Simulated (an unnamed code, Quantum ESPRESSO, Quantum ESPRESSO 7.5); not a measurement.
# Band edges of honeycomb BAs, 1 layer under strain

How do the band edges of honeycomb BAs, 1 layer move against the vacuum when the sheet is stretched?

Program: Quantum ESPRESSO 7.5. Level of theory: plane-wave DFT, PBE, GBRV ultrasoft pseudopotentials (geometry by the unnamed code with PAW datasets; geometry under PBE). Results are calculated unless marked as measured.

## 1. Set-up

The cell holds 2 atoms: 1 As and 1 B. Cell: a = 3.390 Å, b = 3.390 Å, c = 15.000 Å, α = 90.0°, β = 90.0°, γ = 120.0°. It derives from BAs. Vacuum lies along c.

This sheet is a model structure: its symmetry is held, and its stability is not tested here.

## 2. Relaxation with the unnamed code

The geometry comes first, from a plane-wave PAW code, so that the later runs on this slab share one structure.

input.yaml

```yaml
crystal:
  lattice:
    - [3.39, 0.0, 0.0]
    - [-1.695, 2.9358261188, 0.0]
    - [0.0, 0.0, 15.0]
  atoms:
    - { symbol: As, position: [0.6666666667, 0.3333333333, 0.5] }
    - { symbol: B, position: [0.3333333333, 0.6666666667, 0.5] }
kpoints:
  mp_grid: { grid: [12, 12, 1] }
hamiltonian:
  xc: pbe
scf:
  occupations: { method: fermi_dirac, width: 0.05 }
  convergence: { dr2_threshold: 1.0e-08 }
efield:
  axis: 3
  dipole_correction: true
  ramp_position: 0.97
  ramp_width: 0.04
relax:
  f_tol: 0.01
  cell: { fix: [c, alpha, beta] }
output:
  write_potential: true
  write_density: true
  volumetric_format: npy
```

On the command line:

```bash
> dft run input.yaml --threads 2 --pin off --max-ram 4096MiB --backend cpu --events-out ev --progress --plain --runs-dir out
```

Numbers of over 12 decimals in the logs are rounded to 6 here.

Output:

```text
Warning: relax.cell: scf.convergence.dr2_threshold = 1e-8 eV is looser than the 2e-10 eV advised for a relaxation that steers and ends on the stress (1e-10 eV for each atom of the cell: 2). What an SCF threshold leaves in a stress goes as its square root, and in the free energy as the threshold itself, and one threshold admits the most on a small cell: [figures from the program's tests cut] Set scf.convergence.dr2_threshold to 2e-10 eV or tighter. The threshold is an SCF's pass mark: one that does not reach it within its budget of iterations ends unconverged, or closes short of it on a stop that the run arms, and scf.convergence.dr2_threshold's page says what that costs each kind of run
Engine: dft, x86_64-unknown-linux-gnu
Pseudopotentials: kind: paw
Pseudopotential: As, paw, valence charge 15, recommended cutoff 420 eV (normal), As.paw
Pseudopotential: B, paw, valence charge 3, recommended cutoff 420 eV (normal), B.paw
Functional definition: PBE
  parameter kappa = 0.804
  parameter beta = 0.066725
  exchange = pbe_x(kappa = kappa, mu = beta*pi^2/3)
  correlation = pbe_c(beta = beta)
Crystal: 2 atoms, lattice volume = 149.287 Å³
Basis set: ecut = 420 eV, 2907 PW (Γ), exchange–correlation on 48×48×216 points (8 copies of the dense FFT grid, shifted against one another)
Bands: 13, of which v1, the nominal top of the filled ones, is band 9 counted from 1 (8 counted from 0)
Symmetry: 6 space group operations
k-points: 19 of 144 (time reversal used)
Non-local potential: As, projectors of the file, l = 0: 2, l = 1: 2, l = 2: 3, l = 3: 1
Non-local potential: B, projectors of the file, l = 0: 2, l = 1: 2, l = 2: 1
PAW form: soft (Blöchl's): semilocal exchange-correlation on the pseudo side does not see the compensation charge
PAW one-centre angular grid: As, 590 points (default); XC on 64 Gauss nodes
PAW one-centre angular grid: B, 110 points (default); XC on 64 Gauss nodes
Initial density: superposition of atomic densities (neutral atoms: chi_scale 0, normalization atom), corrected by the library's trained network
Initial wavefunctions: pseudopotential atomic-orbital guess
Functional: x = pbe(κ = 0.804, μ = 0.219515), c = pbe(β = 0.066725)
SCF iter   1: F=—  HF=-5011.340217 eV  |F-HF|=—  |Δ(HF+E_count)|=         —  Δρ=1.36e-3  dr2=2.75e-3  ethr=1.77e-3  p=-0.001 e·Å  D=-8.88e-4 V/Å  ΔV_dip=0.01 eV  dr2_dipole=8.68e-7  V_vac-E_F(+/−)=4.55/4.53 eV  ⟨swp⟩=6.3  Hψ=1529  notcnv=0
efield: sawtooth ramp at fractional position 0.9700 (set: `efield.ramp_position`, or a place that a band, a saddle search or an elastic batch's reference lends), width 0.0400; the density the first Hamiltonian is built on has a dipole p = -0.001 e·Å; the dipole correction subtracts the counter field D = -8.88e-4 V/Å, which shifts the + side's vacuum level by +0.01 eV against the − side's; the planar-averaged density in the ramp window peaks in size at 7.3e-5 e/Å³
preconditioner: auto → none  [insulator: Δε(μ)=0.729 eV  Ē_g=10.921 eV  σ=0.050 eV  W_gap=1.00  n_scr=8 (ndim 8)  ℏωp=8.6 eV  f_vac=0.719  D(μ)=0.00/eV (n_scr^D=0)  ε∞_Penn≈1.6]
SCF iter   2: F=—  HF=-5011.342327 eV  |F-HF|=—  |Δ(HF+E_count)|=   2.11e-3  Δρ=5.12e-4  dr2=3.45e-4  ethr=1.53e-5  p=-0.000 e·Å  D=-1.63e-4 V/Å  ΔV_dip=0.00 eV  dr2_dipole=3.83e-8  V_vac-E_F(+/−)=4.53/4.53 eV  ⟨swp⟩=2.1  Hψ=527  notcnv=0
SCF iter   3: F=—  HF=-5011.342890 eV  |F-HF|=—  |Δ(HF+E_count)|=   5.63e-4  Δρ=2.63e-4  dr2=8.33e-5  ethr=1.92e-6  p=-0.000 e·Å  D=-3.13e-4 V/Å  ΔV_dip=0.00 eV  dr2_dipole=2.34e-7  V_vac-E_F(+/−)=4.54/4.53 eV  ⟨swp⟩=2.0  Hψ=379  notcnv=0
SCF iter   4: F=—  HF=-5011.343052 eV  |F-HF|=—  |Δ(HF+E_count)|=   1.62e-4  Δρ=2.82e-5  dr2=3.10e-6  ethr=4.63e-7  p=0.000 e·Å  D=3.02e-4 V/Å  ΔV_dip=-0.00 eV  dr2_dipole=5.65e-7  V_vac-E_F(+/−)=4.53/4.54 eV  ⟨swp⟩=2.0  Hψ=392  notcnv=0
SCF iter   5: F=—  HF=-5011.343051 eV  |F-HF|=—  |Δ(HF+E_count)|=   4.33e-7  Δρ=1.67e-5  dr2=4.63e-7  ethr=1.72e-8  p=-0.000 e·Å  D=-9.33e-5 V/Å  ΔV_dip=0.00 eV  dr2_dipole=5.83e-8  V_vac-E_F(+/−)=4.54/4.53 eV  ⟨swp⟩=2.7  Hψ=391  notcnv=0
SCF iter   6: F=—  HF=-5011.343051 eV  |F-HF|=—  |Δ(HF+E_count)|=   2.11e-7  Δρ=6.93e-6  dr2=5.61e-8  ethr=2.57e-9  p=0.000 e·Å  D=2.98e-5 V/Å  ΔV_dip=-0.00 eV  dr2_dipole=5.41e-9  V_vac-E_F(+/−)=4.54/4.54 eV  ⟨swp⟩=3.0  Hψ=442  notcnv=0
SCF iter   7: F=-5011.343051 eV  HF=-5011.343051 eV  |F-HF|=7.01e-9  |Δ(HF+E_count)|=   4.05e-8  Δρ=1.87e-6  dr2=3.78e-9  ethr=5.56e-11  p=0.000 e·Å  D=4.88e-6 V/Å  ΔV_dip=-0.00 eV  dr2_dipole=1.31e-10  V_vac-E_F(+/−)=4.54/4.54 eV  ⟨swp⟩=8.9  Hψ=1349  notcnv=0
SCF 1 converged in 7 iterations: F = -5011.343051 eV  dr2 = 3.78e-9
  greatest PAW one-centre occupation: 0.999 electrons in one spin orbital (limit 2), on the As atom at site 0 (counted from 0), in its partial waves of l = 2
relax step   1: F+E_penalty+E_count = -5011.34305145 eV  Δ(F+E_penalty+E_count) = +0.000e0 eV  max|allowed force component| = 5.974e-6 eV/Å  Δτ_max = 0.0000 Å  P = -0.121 GPa  Ω = 149.287 Å³  fix = [c, alpha, beta]  reactions: c -0.000 GPa  (7 SCF iters, accepted)
Crystal: 2 atoms, lattice volume = 148.984 Å³
Initial density: handed on by an earlier stage of this run
Initial wavefunctions: those handed on with the density
iter 1 solved again at ethr=5.40e-7 eV; its pass at ethr=3.10e-3 eV (dr2=9.73e-5 eV) is discarded
SCF iter   1: F=—  HF=-5011.343358 eV  |F-HF|=—  |Δ(HF+E_count)|=         —  Δρ=1.97e-4  dr2=9.95e-5  ethr=5.40e-7  p=0.000 e·Å  D=4.88e-6 V/Å  ΔV_dip=-0.00 eV  dr2_dipole=1.38e-10  V_vac-E_F(+/−)=4.54/4.54 eV  ⟨swp⟩=2.2  Hψ=1668  notcnv=0
efield: sawtooth ramp at fractional position 0.9700 (set: `efield.ramp_position`, or a place that a band, a saddle search or an elastic batch's reference lends), width 0.0400; the density the first Hamiltonian is built on has a dipole p = 0.000 e·Å; the dipole correction subtracts the counter field D = 4.88e-6 V/Å, which shifts the + side's vacuum level by -0.00 eV against the − side's; the planar-averaged density in the ramp window peaks in size at 2.1e-7 e/Å³
preconditioner: auto → none  [insulator: Δε(μ)=0.753 eV  Ē_g=10.978 eV  σ=0.050 eV  W_gap=1.00  n_scr=8 (ndim 8)  ℏωp=8.6 eV  f_vac=0.715  D(μ)=0.00/eV (n_scr^D=0)  ε∞_Penn≈1.6]
SCF iter   2: F=—  HF=-5011.343331 eV  |F-HF|=—  |Δ(HF+E_count)|=   2.65e-5  Δρ=7.30e-5  dr2=1.04e-5  ethr=5.40e-7  p=-0.000 e·Å  D=-4.26e-6 V/Å  ΔV_dip=0.00 eV  dr2_dipole=1.15e-10  V_vac-E_F(+/−)=4.53/4.53 eV  ⟨swp⟩=2.0  Hψ=318  notcnv=0
[...]
efield: sawtooth ramp at fractional position 0.9700 (set: `efield.ramp_position`, or a place that a band, a saddle search or an elastic batch's reference lends), width 0.0400; the density the first Hamiltonian is built on has a dipole p = 0.000 e·Å; the dipole correction subtracts the counter field D = 5.27e-6 V/Å, which shifts the + side's vacuum level by -0.00 eV against the − side's; the planar-averaged density in the ramp window peaks in size at 2.0e-7 e/Å³
preconditioner: auto → none  [insulator: Δε(μ)=0.754 eV  Ē_g=10.986 eV  σ=0.050 eV  W_gap=1.00  n_scr=8 (ndim 8)  ℏωp=8.6 eV  f_vac=0.715  D(μ)=0.00/eV (n_scr^D=0)  ε∞_Penn≈1.6]
SCF iter   2: F=—  HF=-5011.343403 eV  |F-HF|=—  |Δ(HF+E_count)|=   1.02e-5  Δρ=5.04e-5  dr2=4.91e-6  ethr=2.58e-7  p=-0.000 e·Å  D=-5.44e-6 V/Å  ΔV_dip=0.00 eV  dr2_dipole=1.71e-10  V_vac-E_F(+/−)=4.53/4.53 eV  ⟨swp⟩=2.0  Hψ=318  notcnv=0
SCF iter   3: F=—  HF=-5011.343402 eV  |F-HF|=—  |Δ(HF+E_count)|=   1.47e-6  Δρ=1.48e-5  dr2=2.80e-7  ethr=2.73e-8  p=0.000 e·Å  D=2.57e-6 V/Å  ΔV_dip=-0.00 eV  dr2_dipole=4.60e-11  V_vac-E_F(+/−)=4.53/4.53 eV  ⟨swp⟩=2.0  Hψ=319  notcnv=0
SCF iter   4: F=—  HF=-5011.343402 eV  |F-HF|=—  |Δ(HF+E_count)|=   3.45e-8  Δρ=4.43e-6  dr2=1.96e-8  ethr=1.56e-9  p=-0.000 e·Å  D=-4.47e-6 V/Å  ΔV_dip=0.00 eV  dr2_dipole=1.15e-10  V_vac-E_F(+/−)=4.53/4.53 eV  ⟨swp⟩=2.7  Hψ=393  notcnv=0
SCF iter   5: F=-5011.343402 eV  HF=-5011.343402 eV  |F-HF|=5.59e-10  |Δ(HF+E_count)|=   5.59e-9  Δρ=1.11e-6  dr2=2.20e-9  ethr=5.56e-11  p=0.000 e·Å  D=6.47e-6 V/Å  ΔV_dip=-0.00 eV  dr2_dipole=2.78e-10  V_vac-E_F(+/−)=4.53/4.53 eV  ⟨swp⟩=8.2  Hψ=1334  notcnv=0
SCF 3 converged in 5 iterations: F = -5011.343402 eV  dr2 = 2.20e-9
relax step   3: F+E_penalty+E_count = -5011.34340163 eV  Δ(F+E_penalty+E_count) = -7.256e-5 eV  max|allowed force component| = 3.630e-6 eV/Å  Δτ_max = 0.0000 Å  P = +0.000 GPa  Ω = 148.775 Å³  energy of the carried Pulay correction = +5.936e-5 eV  fix = [c, alpha, beta]  reactions: c +0.000 GPa  (5 SCF iters, accepted)
Initial wavefunctions: pseudopotential atomic-orbital guess (no wavefunctions were taken with the density)
iter 1 solved again at ethr=1.06e-7 eV; its pass at ethr=3.10e-3 eV (dr2=1.90e-5 eV) is discarded
SCF iter   1: F=—  HF=-5011.343336 eV  |F-HF|=—  |Δ(HF+E_count)|=         —  Δρ=3.33e-6  dr2=4.10e-9  ethr=1.06e-7  p=0.000 e·Å  D=6.47e-6 V/Å  ΔV_dip=-0.00 eV  dr2_dipole=2.80e-10  V_vac-E_F(+/−)=4.53/4.53 eV  ⟨swp⟩=4.2  Hψ=2372  notcnv=0
efield: sawtooth ramp at fractional position 0.9700 (set: `efield.ramp_position`, or a place that a band, a saddle search or an elastic batch's reference lends), width 0.0400; the density the first Hamiltonian is built on has a dipole p = 0.000 e·Å; the dipole correction subtracts the counter field D = 6.47e-6 V/Å, which shifts the + side's vacuum level by -0.00 eV against the − side's; the planar-averaged density in the ramp window peaks in size at 2.0e-7 e/Å³
eigensolver tolerance schedule: the retry pair's looser diagonalisation over-reported the residual by 4639.90 of it (diagonalisation noise at 0.19 of the residual, at the tolerance the schedule requests for it); recorded, not acted on — ethr = c·dr2/N_el stays at c = 1.0e-1
preconditioner: auto → none  [insulator: Δε(μ)=0.758 eV  Ē_g=10.982 eV  σ=0.050 eV  W_gap=1.00  n_scr=8 (ndim 8)  ℏωp=8.6 eV  f_vac=0.715  D(μ)=0.00/eV (n_scr^D=0)  ε∞_Penn≈1.6]
SCF iter   2: F=—  HF=-5011.343340 eV  |F-HF|=—  |Δ(HF+E_count)|=   4.20e-6  Δρ=1.75e-6  dr2=1.99e-9  ethr=2.28e-11  p=-0.000 e·Å  D=-6.57e-6 V/Å  ΔV_dip=0.00 eV  dr2_dipole=2.57e-10  V_vac-E_F(+/−)=4.53/4.53 eV  ⟨swp⟩=11.7  Hψ=1790  notcnv=0
SCF iter   3: F=-5011.343340 eV  HF=-5011.343340 eV  |F-HF|=4.64e-11  |Δ(HF+E_count)|=   2.38e-9  Δρ=9.44e-7  dr2=1.11e-9  ethr=1.10e-11  p=0.000 e·Å  D=5.45e-6 V/Å  ΔV_dip=-0.00 eV  dr2_dipole=2.00e-10  V_vac-E_F(+/−)=4.53/4.53 eV  ⟨swp⟩=5.8  Hψ=1309  notcnv=0
SCF 4 converged in 3 iterations: F = -5011.343340 eV  dr2 = 1.11e-9
relax step   4: F+E_penalty+E_count = -5011.34334038 eV  Δ(F+E_penalty+E_count) = +6.125e-5 eV  max|allowed force component| = 2.405e-6 eV/Å  Δτ_max = 0.0000 Å  P = -0.000 GPa  Ω = 148.775 Å³  fix = [c, alpha, beta]  reactions: c -0.000 GPa  stress off target by 5.78e-5 GPa on what of the cell is left free  SCF on the basis re-selected at this cell (its energy is not comparable with the rows above)  (3 SCF iters)
basis re-selected at this cell: Δ(F+E_penalty+E_count) = +6.125e-5 eV, ΔP = -0.000 GPa vs the last step (what re-selecting the basis moved, of the pressure what is left beyond the Pulay correction that the steps carried, after the strain that the cell walked since its last selection, with what the two solves' SCF thresholds leave and, on support functions, any second-order correction that the steps lacked; it is no m [...]
WARN: The output density's exchange-correlation potential varies sharply where the density is thin. Do not read a vacuum level from v_tot or v_xc, or from such a field of the output density. On a cell that repeats whose density bears no net charge and no dipole along the vacuum's axis use v_es (v_loc + v_h of the components); under efield.dipole_correction with no amplitude use v_es + v_field, which holds any externa [...]
SCF converged after 3 iterations
Free energy (F): -5011.343340 eV
Harris-Foulkes:  -5011.343340 eV  (|F-HF|=4.64e-11)
Internal energy: -5011.343328 eV  (E = F + TS)
E sigma→0 (E₀):  -5011.343334 eV
Entropy (-TS):   -0.000012 eV (-0.006 meV/atom)
Fermi energy:    -1.652975 eV
Dipole field:    D = -0.000017 V/Å  (p = -0.000014 e·Å, saw-weighted, corrected)
Work function:   Φ+ = 4.5294 eV   Φ− = 4.5292 eV
Levels:          The Fermi level and band energies are counted from a zero that moves with the ramp; work functions are not
--- Per-component energies (eV) ---
  E_band       = -440.020762
  E_kinetic    = 149.268653
  E_local      = -7515.821754  (includes V_loc(G=0)·N_el)
  E_nonlocal   = -657.571326
  E_hartree    = 3736.077714
  E_xc         = -109.689195
  E_vxc        = -115.216511  (∫ρ·V_xc dr)
  E_paw        = -1915.168333  (= ΣΔE_a)
  E_vpaw       = 227.164446  (= ΣTr[D̂ρ^β])
  E_aug_tail   = 0.000004  (compensation charges beyond the density's cutoff)
  E_efield     = 0.000000  (sawtooth field / dipole correction)
  E_vefield    = 0.000045  (∫n·V_field dr)
  E_ewald      = 1301.560907
  E_smearing   = -0.000012  (= −TS)
  E_closure    = -0.000000  (closes the sum)
  Σ components = -5011.343340   (vs F -5011.343340, Δ=0.00e0)
--- Forces (eV/Å), atoms counted from 1 ---
  atom   1  As     0.00000000     0.00000000     0.00001054
  atom   2  B     -0.00000000    -0.00000000     0.00001535
  max |Σ_I F_I| component: 2.59e-5 eV/Å
--- Stress (GPa, compression-positive) ---
       -0.000058      -0.000000      -0.000000
       -0.000000      -0.000058      -0.000000
       -0.000000      -0.000000      -0.000182
  P = ⅓ Tr σ = -0.0001 GPa (-0.001 kbar)
--- Band table (eV; the first three rows and the last of 19) ---
  k-point 0: bands = [... 5 lower, -15.8523, -5.9487, -3.5658, -3.5658, 1.5677, 1.7601, 2.7328, 2.7876]
  k-point 1: bands = [... 5 lower, -15.7564, -5.8400, -4.2005, -3.7753, 1.6986, 1.9120, 2.8486, 3.0459]
  k-point 2: bands = [... 5 lower, -15.4720, -5.5777, -5.5170, -4.2611, 1.6145, 2.0870, 3.1803, 3.7411]
  k-point 18: bands = [... 5 lower, -12.9667, -9.9208, -8.0127, -2.0322, -1.2737, 4.3884, 4.5747, 6.4466]
--- Relaxed structure (3 steps of the walk, 3 accepted, 1 SCFs on fresh bases) ---
  F+E_penalty+E_count = -5011.34334038 eV   max|allowed force component| = 2.405e-6 eV/Å   (the final SCF, on the basis selected at the relaxed cell)
  cell:  # Å, volume = 148.7749 Å³
    - [3.384183, 0.0, 0]
    - [-1.692092, 2.930789, 0]
    - [0, 0, 15.0]
  atoms:
    - { symbol: As, position: [0.666667, 0.333333, 0.500000] }
    - { symbol: B, position: [0.333333, 0.666667, 0.500000] }
```

Run time: 15 s. Hardware: 2 threads of Intel Xeon Platinum 8259CL at 2.50GHz (Skylake/Cascade Lake), shared host; peak memory 0.48 GiB; 25 s of CPU time.

The steps of the relaxation:

```csv
step,energy less that of the first step (eV),largest force component (eV/Å),pressure (GPa),volume (Å³)
1,0.0000,0.0000,-0.12,149.29
2,-0.0003,0.0000,-0.05,148.98
3,-0.0004,0.0000,0.00,148.77
4*,-0.0003,0.0000,0.00,148.77
```

Relaxation steps marked * repeat the geometry before them on a plane-wave basis chosen anew for their cell, so energy and pressure can jump there.

Forces are held to the 6 operations that the run works with; a distortion that breaks them can't arise in this run.

```csv
cell as run,before,after,change
a (Å),3.390,3.384,-0.2 %
b (Å),3.390,3.384,-0.2 %
```

Final coordinates:

```cif
data_structure
_symmetry_space_group_name_H-M 'P 1'
_symmetry_Int_Tables_number 1
_cell_length_a 3.3842
_cell_length_b 3.3842
_cell_length_c 15.0000
_cell_angle_alpha 90.000
_cell_angle_beta 90.000
_cell_angle_gamma 120.000
_cell_volume 148.77
loop_
_atom_site_label
_atom_site_type_symbol
_atom_site_fract_x
_atom_site_fract_y
_atom_site_fract_z
_atom_site_occupancy
As1 As 0.66667 0.33333 0.50000 1
B2 B 0.33333 0.66667 0.50000 1
```

Read from the output:

| Property | Result |
| --- | --- |
| free energy | -5011.3433 eV |
| Fermi energy | -1.653 eV |
| gap by band count | 0.7585 eV |
| symmetry operations | 6 |
| dipole along the normal | -1.36e-5 e·Å |
| vacuum level at the upper face over a Fermi level inside the gap | 4.529 eV |
| vacuum level at the lower face over a Fermi level inside the gap | 4.529 eV |

(Continued in part 2 of 2.)

[Logs are printed without paths, hosts, clocks, repeated set-up lines and the standing remarks that a program may print on its own settings, such as how far it seeks lower states.]

[Hosts, paths, dates, database ids (printed as entryN), source tags and the programs' standing remarks are cut or masked in the printed files.]

[Maps of the electrostatic potential energy from the unnamed code leave out the sawtooth potential of an applied field or a dipole correction, so their vacuum need not be flat; planar profiles and work functions include it.]
